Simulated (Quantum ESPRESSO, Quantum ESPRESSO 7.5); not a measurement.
# 1T-CaBr2, 1 layer: solver and mixing choices

Wanted: time, iterations and memory of 1T-CaBr2, 1 layer by eigensolver and mixing.

Calculated with Quantum ESPRESSO 7.5; plane-wave DFT, PBE, GBRV ultrasoft pseudopotentials.

### Step 1. The structure

The cell holds 3 atoms: 2 Br and 1 Ca. Its edges and angles: a = 4.270 Å, b = 4.270 Å, c = 20.024 Å, α = 90.0°, β = 90.0°, γ = 120.0°. It derives from CaBr2. Vacuum lies along c.

This sheet is a model structure: its symmetry is held, and its stability is not tested here.

### Step 2. SCF with pw.x: david, local-TF mixing, beta 0.4, history 8

The first run is the reference of the series.

c0.in reads:

```
&control
  prefix = 'c0'
  outdir = './out'
  pseudo_dir = './pseudo'
  calculation = 'scf'
  tprnfor = .true.
/
&system
  ibrav = 0
  nat = 3
  ntyp = 2
  ecutwfc = 40
  ecutrho = 200
  occupations = 'smearing'
  smearing = 'fd'
  degauss = 0.004
  assume_isolated = 'esm'
  esm_bc = 'bc1'
/
&electrons
  conv_thr = 1e-07
  mixing_beta = 0.4
  electron_maxstep = 80
  mixing_mode = 'local-TF'
  diagonalization = 'david'
  mixing_ndim = 8
/
ATOMIC_SPECIES
  Br  79.9040  br_pbe_v1.4.uspp.F.UPF
  Ca  40.0780  ca_pbe_v1.uspp.F.UPF
CELL_PARAMETERS angstrom
  4.27000000000000 0.00000000000000 0.00000000000000
  -2.13500000000000 3.69792847415955 0.00000000000000
  0.00000000000000 0.00000000000000 20.02392504316272
ATOMIC_POSITIONS crystal
  Br  0.666666666667 0.333333333333 -0.075507799711
  Ca  0.000000000000 0.000000000000 0.000000000000
  Br  0.333333333333 0.666666666667 0.075507799711
K_POINTS automatic
  6 6 1 0 0 0
```

Run with:

```sh
OMP_NUM_THREADS=1 mpirun -n 4 pw.x -nk 2 -in c0.in > c0.out
```

What it wrote:

```text
Program PWSCF v.7.5 starts
[citation notice left out]

     Parallel version (MPI & OpenMP), running on       4 processor cores
     Number of MPI processes:                 4
     Threads/MPI process:                     1

     MPI processes distributed on     1 nodes
[...]
Current dimensions of program PWSCF are:
     Max number of different atomic species (ntypx) = 10
     Max number of k-points (npk) =  40000
     Max angular momentum in pseudopotentials (lmaxx) =  4
     Message from routine setup:
     using ibrav=0 with symmetry is DISCOURAGED, use correct ibrav instead

     K-points division:     npool     =       2
     R & G space division:  proc/nbgrp/npool/nimage =       2
     Subspace diagonalization in iterative solution of the eigenvalue problem:
     a serial algorithm will be used

     Parallelization info
     --------------------
     sticks:   dense  smooth     PW     G-vecs:    dense   smooth      PW
     Min         456     360    105                50885    36452    5786
     Max         457     361    106                50890    36457    5787
     Sum         913     721    211               101775    72909   11573

     Using Slab Decomposition

     bravais-lattice index     =            0
     lattice parameter (alat)  =       8.0691  a.u.
     unit-cell volume          =    2133.6943 (a.u.)^3
     number of atoms/cell      =            3
     number of atomic types    =            2
     number of electrons       =        24.00
     number of Kohn-Sham states=           16
     kinetic-energy cutoff     =      40.0000  Ry
     charge density cutoff     =     200.0000  Ry
     scf convergence threshold =      1.0E-07
     mixing beta               =       0.4000
     number of iterations used =            8  local-TF  mixing
     Exchange-correlation= SLA  PW   PBE  PBE
                           (   1   4   3   4   0   0   0)

     Effective Screening Medium Method
     =================================
     Boundary Conditions: Vacuum-Slab-Vacuum
     total charge in unit cell        =   0.0000
     grid points for fit at edges     =        4

     celldm(1)=   8.069131  celldm(2)=   0.000000  celldm(3)=   0.000000
     celldm(4)=   0.000000  celldm(5)=   0.000000  celldm(6)=   0.000000

     crystal axes: (cart. coord. in units of alat)
               a(1) = (   1.000000   0.000000   0.000000 )
               a(2) = (  -0.500000   0.866025   0.000000 )
               a(3) = (   0.000000   0.000000   4.689444 )

     reciprocal axes: (cart. coord. in units 2 pi/alat)
               b(1) = (  1.000000  0.577350 -0.000000 )
               b(2) = (  0.000000  1.154701  0.000000 )
               b(3) = (  0.000000 -0.000000  0.213245 )

     PseudoPot. # 1 for Br read from file:
     ./pseudo/br_pbe_v1.4.uspp.F.UPF
     Pseudo is Ultrasoft + core correction, Zval =  7.0
     Generated by new atomic code, or converted to UPF format
     Using radial grid of  879 points,  6 beta functions with:
                l(1) =   0
                l(2) =   0
                l(3) =   1
                l(4) =   1
                l(5) =   2
                l(6) =   2
     Q(r) pseudized with  8 coefficients,  rinner =    1.100   1.100   1.100
                                                       1.100   1.100

     PseudoPot. # 2 for Ca read from file:
     ./pseudo/ca_pbe_v1.uspp.F.UPF
     Pseudo is Ultrasoft + core correction, Zval = 10.0
     Generated by new atomic code, or converted to UPF format
     Using radial grid of  845 points,  6 beta functions with:
                l(1) =   0
                l(2) =   0
                l(3) =   1
                l(4) =   1
                l(5) =   2
                l(6) =   2
     Q(r) pseudized with  8 coefficients,  rinner =    1.500   1.500   1.500
                                                       1.500   1.500

     atomic species   valence    mass     pseudopotential
     Br                7.00    79.90400     Br( 1.00)
     Ca               10.00    40.07800     Ca( 1.00)

     12 Sym. Ops., with inversion, found

   Cartesian axes

     site n.     atom                  positions (alat units)
         1        Br     tau(   1) = (   0.5000000   0.2886751  -0.3540896  )
         2        Ca     tau(   2) = (   0.0000000   0.0000000   0.0000000  )
         3        Br     tau(   3) = (  -0.0000000   0.5773503   0.3540896  )

     number of k points=     7  Fermi-Dirac smearing, width (Ry)=  0.0040
                       cart. coord. in units 2pi/alat
        k(    1) = (   0.0000000   0.0000000   0.0000000), wk =   0.0555556
        k(    2) = (   0.0000000   0.1924501   0.0000000), wk =   0.3333333
        k(    3) = (   0.0000000   0.3849002   0.0000000), wk =   0.3333333
        k(    4) = (   0.0000000  -0.5773503   0.0000000), wk =   0.1666667
        k(    5) = (   0.1666667   0.2886751   0.0000000), wk =   0.3333333
        k(    6) = (   0.1666667   0.4811252   0.0000000), wk =   0.6666667
        k(    7) = (   0.3333333   0.5773503   0.0000000), wk =   0.1111111

     Dense  grid:   101775 G-vectors     FFT dimensions: (  40,  40, 180)

     Smooth grid:    72909 G-vectors     FFT dimensions: (  36,  36, 160)

     Estimated max dynamical RAM per process >     118.25 MB

     Estimated total dynamical RAM >     448.13 MB

     Initial potential from superposition of free atoms

     starting charge      23.9945, renormalised to      24.0000

     negative rho (up, down):  2.152E-04 0.000E+00
     Starting wfcs are   18 randomized atomic wfcs

     total cpu time spent up to now is        1.8 secs

     per-process dynamical memory:    43.9 Mb

     Self-consistent Calculation

     iteration #  1     ecut=    40.00 Ry     beta= 0.40
     Davidson diagonalization with overlap
     ethr =  1.00E-02,  avg # of iterations =  1.0

     Threshold (ethr) on eigenvalues was too large:
     Diagonalizing with lowered threshold

     Davidson diagonalization with overlap
     ethr =  2.21E-04,  avg # of iterations =  8.0

     negative rho (up, down):  9.353E-08 0.000E+00

     total cpu time spent up to now is        4.5 secs

     total energy              =    -169.07278099 Ry
     estimated scf accuracy    <       0.04757536 Ry

     iteration #  2     ecut=    40.00 Ry     beta= 0.40
[...]
total energy              =    -169.06377423 Ry
     estimated scf accuracy    <       0.03017156 Ry

     iteration #  3     ecut=    40.00 Ry     beta= 0.40
[...]
total energy              =    -169.07295177 Ry
     estimated scf accuracy    <       0.00440999 Ry

     iteration #  4     ecut=    40.00 Ry     beta= 0.40
[...]
c_bands:  1 eigenvalues not converged
[...]
total energy              =    -169.07414182 Ry
     estimated scf accuracy    <       0.00325132 Ry

     iteration #  5     ecut=    40.00 Ry     beta= 0.40
[...]
total energy              =    -169.07384103 Ry
     estimated scf accuracy    <       0.00252066 Ry

     iteration #  6     ecut=    40.00 Ry     beta= 0.40
[...]
total energy              =    -169.07407833 Ry
     estimated scf accuracy    <       0.00083062 Ry

     iteration #  7     ecut=    40.00 Ry     beta= 0.40
[...]
c_bands:  1 eigenvalues not converged
     c_bands:  1 eigenvalues not converged
[...]
total energy              =    -169.07428925 Ry
     estimated scf accuracy    <       0.00036915 Ry

     iteration #  8     ecut=    40.00 Ry     beta= 0.40
[...]
negative rho (up, down):  5.836E-04 0.000E+00

[...]
total energy              =    -169.07426673 Ry
     estimated scf accuracy    <       0.00026139 Ry

     iteration #  9     ecut=    40.00 Ry     beta= 0.40
[...]
negative rho (up, down):  2.163E-04 0.000E+00

[...]
total energy              =    -169.07423206 Ry
     estimated scf accuracy    <       0.00017815 Ry

     iteration # 10     ecut=    40.00 Ry     beta= 0.40
[...]
total energy              =    -169.07418221 Ry
     estimated scf accuracy    <       0.00010355 Ry

     iteration # 11     ecut=    40.00 Ry     beta= 0.40
[...]
c_bands:  1 eigenvalues not converged
[...]
negative rho (up, down):  4.178E-04 0.000E+00

[...]
total energy              =    -169.07407547 Ry
     estimated scf accuracy    <       0.00026782 Ry

     iteration # 12     ecut=    40.00 Ry     beta= 0.40
[...]
negative rho (up, down):  2.726E-04 0.000E+00

[...]
total energy              =    -169.07398570 Ry
     estimated scf accuracy    <       0.00011426 Ry

     iteration # 13     ecut=    40.00 Ry     beta= 0.40
[...]
negative rho (up, down):  1.849E-05 0.000E+00

[...]
total energy              =    -169.07398565 Ry
     estimated scf accuracy    <       0.00002124 Ry

     iteration # 14     ecut=    40.00 Ry     beta= 0.40
[...]
negative rho (up, down):  3.484E-05 0.000E+00

[...]
total energy              =    -169.07397844 Ry
     estimated scf accuracy    <       0.00000047 Ry

     iteration # 15     ecut=    40.00 Ry     beta= 0.40
[...]
negative rho (up, down):  4.399E-05 0.000E+00

[...]
total energy              =    -169.07398225 Ry
     estimated scf accuracy    <       0.00000531 Ry

     iteration # 16     ecut=    40.00 Ry     beta= 0.40
[...]
negative rho (up, down):  5.536E-05 0.000E+00

[...]
total energy              =    -169.07398124 Ry
     estimated scf accuracy    <       0.00000366 Ry

     iteration # 17     ecut=    40.00 Ry     beta= 0.40
[...]
negative rho (up, down):  4.686E-05 0.000E+00

[...]
total energy              =    -169.07397550 Ry
     estimated scf accuracy    <       0.00000548 Ry

     iteration # 18     ecut=    40.00 Ry     beta= 0.40
[...]
negative rho (up, down):  4.532E-05 0.000E+00

[...]
total energy              =    -169.07397763 Ry
     estimated scf accuracy    <       0.00000142 Ry

     iteration # 19     ecut=    40.00 Ry     beta= 0.40
[...]
negative rho (up, down):  5.040E-05 0.000E+00

[...]
End of self-consistent calculation

          k = 0.0000 0.0000 0.0000 (  9071 PWs)   bands (ev):

   -46.2291 -27.2874 -27.2153 -27.2153 -20.3836 -20.0120  -9.2379  -8.3834
    -8.3834  -7.6766  -7.6013  -7.6013  -2.2450  -1.8186  -1.8185  -1.2434

          k = 0.0000 0.1925 0.0000 (  9080 PWs)   bands (ev):

   -46.2282 -27.2806 -27.2375 -27.2190 -20.3083 -20.0220  -9.1484  -8.6765
    -8.3690  -8.0408  -7.7368  -7.5528  -2.0787  -1.5457  -1.5002  -1.2171

          k = 0.0000 0.3849 0.0000 (  9108 PWs)   bands (ev):

   -46.2264 -27.2838 -27.2640 -27.2265 -20.1581 -20.0387  -9.2892  -8.9762
    -8.3268  -8.3216  -8.0039  -7.6835  -2.3553  -1.0928  -1.0324  -0.7775

          k = 0.0000-0.5774 0.0000 (  9126 PWs)   bands (ev):

   -46.2254 -27.3044 -27.2578 -27.2302 -20.0956 -20.0328  -9.5518  -9.0332
    -8.2150  -8.2115  -8.0384  -8.0225  -2.4839  -1.0012  -0.7908  -0.1655

          k = 0.1667 0.2887 0.0000 (  9124 PWs)   bands (ev):

   -46.2268 -27.2706 -27.2659 -27.2287 -20.1941 -20.0363  -9.1368  -8.8966
    -8.4372  -8.3362  -7.9774  -7.5962  -1.9037  -1.7172  -0.9349  -0.8820

          k = 0.1667 0.4811 0.0000 (  9135 PWs)   bands (ev):

   -46.2254 -27.2914 -27.2593 -27.2420 -20.0852 -20.0433  -9.3642  -9.0068
    -8.5460  -8.2262  -8.1636  -7.8576  -2.0694  -1.3144  -0.9530  -0.4253

[...]
the Fermi energy is    -5.5153 ev

!    total energy              =    -169.07397893 Ry
     estimated scf accuracy    <       0.00000003 Ry
     smearing contrib. (-TS)   =       0.00000000 Ry
     internal energy E=F+TS    =    -169.07397893 Ry

     The total energy is F=E-TS. E is the sum of the following terms:
     one-electron contribution =     317.37331879 Ry
     hartree contribution      =    -160.08500342 Ry
     xc contribution           =     -64.28789706 Ry
     ewald contribution        =    -262.07439724 Ry

     convergence has been achieved in  19 iterations

     negative rho (up, down):  5.040E-05 0.000E+00

     Forces acting on atoms (cartesian axes, Ry/au):

     atom    1 type  1   force =     0.00000000    0.00000000   -0.00874014
     atom    2 type  2   force =     0.00000000    0.00000000    0.00000000
     atom    3 type  1   force =    -0.00000000    0.00000000    0.00874014

     Total force =     0.012360     Total SCF correction =     0.000357

[...]
=------------------------------------------------------------------------------=
   JOB DONE.
=------------------------------------------------------------------------------=
[...]
```

Run time: 35 s. Hardware: 4 MPI ranks of Intel Xeon Platinum 8259CL at 2.50GHz (Skylake/Cascade Lake), shared host; peak memory 0.57 GiB.

Numbers from this step:

```
free energy                                                    : -2300.3687 eV
Fermi energy                                                   : -5.515 eV
valence top, on the run's zero                                 : -7.553 eV
conduction bottom, on the run's zero                           : -2.484 eV
gap by band count                                              : 5.069 eV
vacuum line at the lower end of the cell, over the valence top : 7.553 eV
vacuum line at the upper end of the cell, over the valence top : 7.553 eV
```

Electrostatic potential energy of an electron; zero at the highest filled level of the SCF mesh. Table of potential energy, planar mean by z:

| z (Å) | potential energy, planar mean (eV) |
| --- | --- |
| -10.0 | 7.55 |
| -9.5 | 7.55 |
| -9.0 | 7.55 |
| -8.5 | 7.55 |
| -8.0 | 7.55 |
| -7.5 | 7.55 |
| -7.0 | 7.55 |
| -6.5 | 7.55 |
| -6.0 | 7.55 |
| -5.5 | 7.55 |
| -5.0 | 7.55 |
| -4.5 | 7.55 |
| -4.0 | 7.54 |
| -3.5 | 7.48 |
| -3.0 | 7.23 |
| -2.5 | 5.90 |
| -2.0 | 2.84 |
| -1.5 | 8.39 |
| -1.0 | -0.0317 |
| -0.5 | -2.13 |
| 0.0 | -6.11 |
| 0.5 | -2.13 |
| 1.0 | -0.0317 |
| 1.5 | 8.39 |
| 2.0 | 2.84 |
| 2.5 | 5.90 |
| 3.0 | 7.23 |
| 3.5 | 7.48 |
| 4.0 | 7.54 |
| 4.5 | 7.55 |
| 5.0 | 7.55 |
| 5.5 | 7.55 |
| 6.0 | 7.55 |
| 6.5 | 7.55 |
| 7.0 | 7.55 |
| 7.5 | 7.55 |
| 8.0 | 7.55 |
| 8.5 | 7.55 |
| 9.0 | 7.55 |
| 9.5 | 7.55 |

The program's own clock; routines nest. Time by routine:

| routine | wall time (s) | calls |
| --- | --- | --- |
| PWSCF | 34.51 | 1 |
| electrons | 32.26 | 1 |
| c_bands | 14.06 | 20 |
| cegterg | 12.56 | 80 |
| h_psi | 10.6 | 587 |
| fftw | 9.52 | 10186 |
| vloc_psi | 9.5 | 587 |
| sum_band | 7.12 | 20 |
| mix_rho | 5.22 | 20 |
| newd | 4.65 | 20 |
| ffts | 2.84 | 1824 |
| init_run | 1.62 | 1 |
| v_of_rho | 1.33 | 20 |
| fft | 0.81 | 270 |

The vacuum levels are read from the outermost 0.7 Å of the cell on either side.

The run needed 19 iterations to bring the estimated error under 1e-07 Ry; the largest force on any atom, held or free, is 0.22 eV/Å.

Inside the slab this potential holds the local part of the pseudopotentials, which can be repulsive at the nuclei; only its value in the vacuum has a meaning of its own.

### Step 3. SCF with pw.x: david, plain mixing, beta 0.4, history 8

c1.in, as its differences from the input of step 2:

```diff
@@ -1,3 +1,3 @@
 &control
-  prefix = 'c0'
+  prefix = 'c1'
   outdir = './out'
@@ -23,3 +23,3 @@
   electron_maxstep = 80
-  mixing_mode = 'local-TF'
+  mixing_mode = 'plain'
   diagonalization = 'david'
```

Run with:

```sh
OMP_NUM_THREADS=1 mpirun -n 4 pw.x -nk 2 -in c1.in > c1.out
```

What it wrote:

```text
[banner, memory and clock lines left out]
Program PWSCF v.7.5 starts
[...]
Message from routine setup:
[...]
number of electrons       =        24.00
     number of Kohn-Sham states=           16
     kinetic-energy cutoff     =      40.0000  Ry
     charge density cutoff     =     200.0000  Ry
[...]
number of k points=     7  Fermi-Dirac smearing, width (Ry)=  0.0040
[...]
Dense  grid:   101775 G-vectors     FFT dimensions: (  40,  40, 180)
[...]
negative rho (up, down):  2.152E-04 0.000E+00
     Starting wfcs are   18 randomized atomic wfcs
[...]
negative rho (up, down):  4.449E-05 0.000E+00
[...]
estimated scf accuracy    <       0.04757536 Ry
[...]
negative rho (up, down):  2.241E-05 0.000E+00
[...]
estimated scf accuracy    <       0.01280046 Ry
[...]
negative rho (up, down):  1.343E-06 0.000E+00
[...]
estimated scf accuracy    <       0.00640575 Ry
[...]
negative rho (up, down):  3.506E-06 0.000E+00
[...]
estimated scf accuracy    <       0.00820661 Ry
[...]
negative rho (up, down):  3.993E-06 0.000E+00
[...]
estimated scf accuracy    <       0.00665925 Ry
[...]
negative rho (up, down):  6.514E-06 0.000E+00
[...]
estimated scf accuracy    <       0.00273725 Ry
[...]
negative rho (up, down):  3.238E-06 0.000E+00
[...]
estimated scf accuracy    <       0.00125351 Ry
[...]
negative rho (up, down):  2.761E-05 0.000E+00
[...]
estimated scf accuracy    <       0.00215035 Ry
[...]
negative rho (up, down):  3.062E-05 0.000E+00
[...]
estimated scf accuracy    <       0.00021494 Ry
[...]
negative rho (up, down):  5.119E-05 0.000E+00
[...]
estimated scf accuracy    <       0.00032728 Ry
[...]
negative rho (up, down):  4.181E-05 0.000E+00
[...]
estimated scf accuracy    <       0.00124165 Ry
[...]
negative rho (up, down):  4.250E-05 0.000E+00
[...]
estimated scf accuracy    <       0.00089798 Ry
[...]
negative rho (up, down):  4.231E-05 0.000E+00
[...]
estimated scf accuracy    <       0.00011473 Ry
[...]
negative rho (up, down):  4.745E-05 0.000E+00
[...]
estimated scf accuracy    <       0.00004998 Ry
[...]
negative rho (up, down):  5.080E-05 0.000E+00
[...]
estimated scf accuracy    <       0.00004233 Ry
[...]
negative rho (up, down):  5.101E-05 0.000E+00
[...]
estimated scf accuracy    <       0.00001222 Ry
[...]
negative rho (up, down):  5.147E-05 0.000E+00
[...]
estimated scf accuracy    <       0.00005023 Ry
[...]
negative rho (up, down):  4.927E-05 0.000E+00
[...]
estimated scf accuracy    <       0.00005250 Ry
[...]
negative rho (up, down):  5.100E-05 0.000E+00
[...]
estimated scf accuracy    <       0.00000354 Ry
[...]
negative rho (up, down):  5.067E-05 0.000E+00
[...]
estimated scf accuracy    <       0.00002639 Ry
[...]
negative rho (up, down):  5.037E-05 0.000E+00
[...]
estimated scf accuracy    <       0.00000778 Ry
[...]
negative rho (up, down):  5.041E-05 0.000E+00
[...]
estimated scf accuracy    <       0.00000093 Ry
[...]
negative rho (up, down):  5.041E-05 0.000E+00
[...]
the Fermi energy is    -5.5154 ev
!    total energy              =    -169.07397883 Ry
     estimated scf accuracy    <       0.00000006 Ry
     smearing contrib. (-TS)   =       0.00000000 Ry
     internal energy E=F+TS    =    -169.07397883 Ry
[...]
one-electron contribution =     317.37026182 Ry
     hartree contribution      =    -160.08193066 Ry
     xc contribution           =     -64.28791276 Ry
     ewald contribution        =    -262.07439724 Ry
     convergence has been achieved in  23 iterations
     negative rho (up, down):  5.041E-05 0.000E+00
[...]
Total force =     0.011988     Total SCF correction =     0.000749
[...]
```

Elapsed: 34 s, on 4 MPI ranks; peak memory 0.62 GiB.

Numbers from this step:

- valence top, on the run's zero: -7.552 eV
- vacuum line at the upper end of the cell, over the valence top: 7.552 eV

The program's own clock; routines nest. Time by routine:

| routine | wall time (s) | calls |
| --- | --- | --- |
| PWSCF | 33.7 | 1 |
| electrons | 31.41 | 1 |
| c_bands | 15.45 | 24 |
| cegterg | 13.2 | 96 |
| h_psi | 11.08 | 593 |
| fftw | 10 | 11200 |
| vloc_psi | 9.89 | 593 |
| sum_band | 8.54 | 24 |
| newd | 5.56 | 24 |
| v_of_rho | 1.64 | 24 |
| init_run | 1.61 | 1 |
| fft | 0.94 | 322 |
| calbec | 0.84 | 705 |
| hinit0 | 0.66 | 1 |

Counted from each run's own zero (the valence top), the vacuum level differs from the first run's by -0 meV.

(Continued in part 2 of 3.)

[Logs are printed without paths, hosts, clocks, repeated set-up lines and the standing remarks that a program may print on its own settings, such as how far it seeks lower states.]

[Hosts, paths, dates, database ids (printed as entryN), source tags and the programs' standing remarks are cut or masked in the printed files.]

[Maps of the electrostatic potential energy from the unnamed code leave out the sawtooth potential of an applied field or a dipole correction, so their vacuum need not be flat; planar profiles and work functions include it.]
